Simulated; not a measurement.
# Simulated STM of Nb2COS MXene, 3 layers, AB, part 2 of 2

Wanted: filled- and empty-state images of Nb2COS MXene, 3 layers, AB.

Plane-wave DFT, r2SCAN-D4, built-in PAW (the session's first sound run).

So far. Step 2 (Relaxing the slab): The lattice constant a goes from 3.151 to 3.192 Å.

**3. Band densities for the images (continued)**

Band density in the ca plane at fractional y = 0.333, with atoms of Nb and O and S within 0.2 Å of it.

Ten steps, logarithmic in the rise over the least value, from '0' (0.00 Å⁻³) to '9' (0.32 Å⁻³), each cell a mean:
```
44321135677754555556776431001245566776555543
88741246777753344567777542000123567787755324
99842246754542234568777642000002578778764325
78631146777753344567777532000123567787655424
44320124677754555556665431001345566776555543
32100012345556654555543221112456655555555566
42100001233456643554432222113466655444554467
32100013455556654555543322112456655555555555
```
Columns run along c (16.0 Å, from fractional 0.35 to 0.77 of the cell), rows up along a (3.2 Å). Atoms in or near the plane, at fractional coordinates: O at (0.35, 0.67), S at (0.44, 0.67), Nb at (0.55, 0.67), Nb at (0.69, 0.67).

Band density in the ca plane at fractional y = 0.333, with atoms of Nb and O and S within 0.2 Å of it.

Ten steps, logarithmic in the rise over the least value, from '0' (0.00 Å⁻³) to '9' (0.58 Å⁻³), each cell a mean:
```
00000000000000001345666666655443345431135788
00000000000000000123456777765432588863246898
00000000000000000012456777865422699973247993
00000000000000001123556777765432478753246898
00000000000000001345666666555444334431124678
00000000000000012456776554445555542210012455
00000000000000013467776544455545642100011234
00000000000000012456776555445555432210113456
```
Columns run along c (16.0 Å, from fractional 0.03 to 0.45 of the cell), rows up along a (3.2 Å). Atoms in or near the plane, at fractional coordinates: Nb at (0.26, 0.67), O at (0.35, 0.67), S at (0.44, 0.67).

By hand: a state at energy E under a flat barrier decays with κ = 0.512 √(barrier in eV) Å⁻¹. For the window at +0.8 V the mean barrier is 5.56 − (+0.40) = 5.16 eV, so κ = 1.16 Å⁻¹ for states at the zone centre; the fit gives 1.25 Å⁻¹. It is larger, as for states with momentum along the surface, which decay faster.

Over the biases and setpoints the corrugation runs from 0.070 to 0.23 Å.

**4. A changed input**

A run with a changed input: it repeats the earlier run that gave the images with kpoints.mp_grid.grid from [24, 24, 1] to [6, 6, 1]; its output block differs too.

File input.yaml:

```yaml
crystal:
  lattice:
    - [3.1921195702, 0.0, 0.0]
    - [-1.5960597851, 2.7644566397, 0.0]
    - [0.0, 0.0, 38.5199768759]
  atoms:
    - { symbol: S, position: [0.3333333333, 0.6666666667, 0.2206647223] }
    - { symbol: Nb, position: [0.6666666667, 0.3333333333, 0.2634433705] }
    - { symbol: C, position: [0.0, 0.0, 0.2953953418] }
    - { symbol: Nb, position: [0.3333333333, 0.6666666667, 0.3273875664] }
    - { symbol: O, position: [0.6666666667, 0.3333333333, 0.3539106297] }
    - { symbol: S, position: [0.6666666667, 0.3333333333, 0.4393346673] }
    - { symbol: Nb, position: [0.0, 0.0, 0.4821007389] }
    - { symbol: C, position: [0.3333333333, 0.6666666667, 0.5140526255] }
    - { symbol: Nb, position: [0.6666666667, 0.3333333333, 0.5460176582] }
    - { symbol: O, position: [0.0, 0.0, 0.5725401186] }
    - { symbol: S, position: [0.3333333333, 0.6666666667, 0.6461152205] }
    - { symbol: Nb, position: [0.6666666667, 0.3333333333, 0.6888208877] }
    - { symbol: C, position: [0.0, 0.0, 0.7208043428] }
    - { symbol: Nb, position: [0.3333333333, 0.6666666667, 0.7527940691] }
    - { symbol: O, position: [0.6666666667, 0.3333333333, 0.7793352777] }
kpoints:
  mp_grid: { grid: [6, 6, 1] }
hamiltonian:
  xc: r2scan
  dispersion: d4
scf:
  occupations: { method: fermi_dirac, width: 0.05 }
  convergence: { dr2_threshold: 1.0e-09 }
  n_extra_bands: 24
efield:
  axis: 3
  dipole_correction: true
  ramp_position: 0.97
  ramp_width: 0.06
output:
  band_densities: [{ e_range: [-2.0, 0] }, { e_range: [0, 2.0] }]
  write_potential: true
  write_density: true
  volumetric_format: npy
```

On the command line:

```bash
dft run input.yaml --threads 4 --pin off --max-ram 12288MiB --backend cpu --events-out ev --progress --plain --runs-dir out
```

Elapsed: 32 s, on 4 threads of Arm Neoverse V1, shared host; peak memory 1.6 GiB.

```csv
quantity,this run,earlier run,difference
"work function, upper face (eV)",5.711,5.564,0.15
"work function, lower face (eV)",5.795,5.625,0.17
dipole along the normal (e·Å),0.004104,0.002969,0.0011
decay constant at -2 V (Å⁻¹),1.483,1.475,0.0084
"corrugation at -2 V, setpoint from 3.5 Å (Å)",0.2020,0.2153,-0.013
decay constant at +2 V (Å⁻¹),1.257,1.230,0.026
"corrugation at +2 V, setpoint from 3.5 Å (Å)",0.1010,0.09348,0.0076
```

What moves beyond 0.01 in its unit (for the dipole 0.5 % and 5e-5 e·Å, for corrugations under 0.1 Å a tenth of their size): dipole along the normal (+0.00113 e·Å), work function, lower face (+0.17 eV), work function, upper face (+0.146 eV), decay constant at +2 V (+0.0264 Å⁻¹) and corrugation at -2 V, setpoint from 3.5 Å (-0.0133 Å).

The change shows in the results, which are not taken further.

**5. The same run with other settings**

An input spoilt on purpose, to show how the run answers: it repeats the earlier run that gave the images with total_charge to -6, and scf.max_iter set to 75; its output block differs too.

Edit input.yaml of step 4 so:

```diff
@@ -22,3 +22,3 @@
 kpoints:
-  mp_grid: { grid: [6, 6, 1] }
+  mp_grid: { grid: [24, 24, 1] }
 hamiltonian:
@@ -30,2 +30,3 @@
   n_extra_bands: 24
+  max_iter: 75
 efield:
@@ -40 +41,2 @@
   volumetric_format: npy
+total_charge: -6
```

It took 0.03 s on 4 threads; peak memory 0.031 GiB.

The program refused the input before any cycle.

The program's message: “Error: efield: with total_charge ≠ 0 without external_charges — the saw-weighted dipole of a charged cell depends on the ramp position (the isolated-slab reference a dipole correction restores does no …”

The fault put into the input: a net charge in a cell with a dipole correction and no gate.

**6. What came out**

- work function: 5.56 eV
- filled states, sample bias -0.8 V, setpoint the mean density at 3.5 Å: corrugation 0.15 Å, highest over O
- filled states, sample bias -2 V, setpoint the mean density at 3.5 Å: corrugation 0.22 Å, highest over O
- filled states, sample bias -3 V, setpoint the mean density at 3.5 Å: corrugation 0.23 Å, highest over O
- empty states, sample bias +0.8 V, setpoint the mean density at 3.5 Å: corrugation 0.10 Å, highest over O
- empty states, sample bias +2 V, setpoint the mean density at 3.5 Å: corrugation 0.093 Å, highest over Nb
- empty states, sample bias +3 V, setpoint the mean density at 3.5 Å: corrugation 0.070 Å, highest over O

**Reading.** The bright spots lie over O in the filled states and over O or, by bias and height, over Nb in the empty states, with corrugations from 0.070 to 0.23 Å. Between 3 and 5 Å the density falls as exp(−2κz) with κ from 1.04 to 1.50 Å⁻¹, so the current drops by a factor of 8.0 to 20 per ångström. The Tersoff-Hamann model takes an s-wave tip and leaves out forces between tip and sample. The main runs have no spin polarisation; a magnetic state could lie lower and would change these results. Spin-orbit coupling is left out. The MXene's terminations sit over the metal atoms of its far layer; the site over carbon or nitrogen, which some compounds prefer, was not run.

[Logs are printed without paths, hosts, clocks, repeated set-up lines and the standing remarks that a program may print on its own settings, such as how far it seeks lower states.]

[Hosts, paths, dates, database ids (printed as entryN), source tags and the programs' standing remarks are cut or masked in the printed files.]
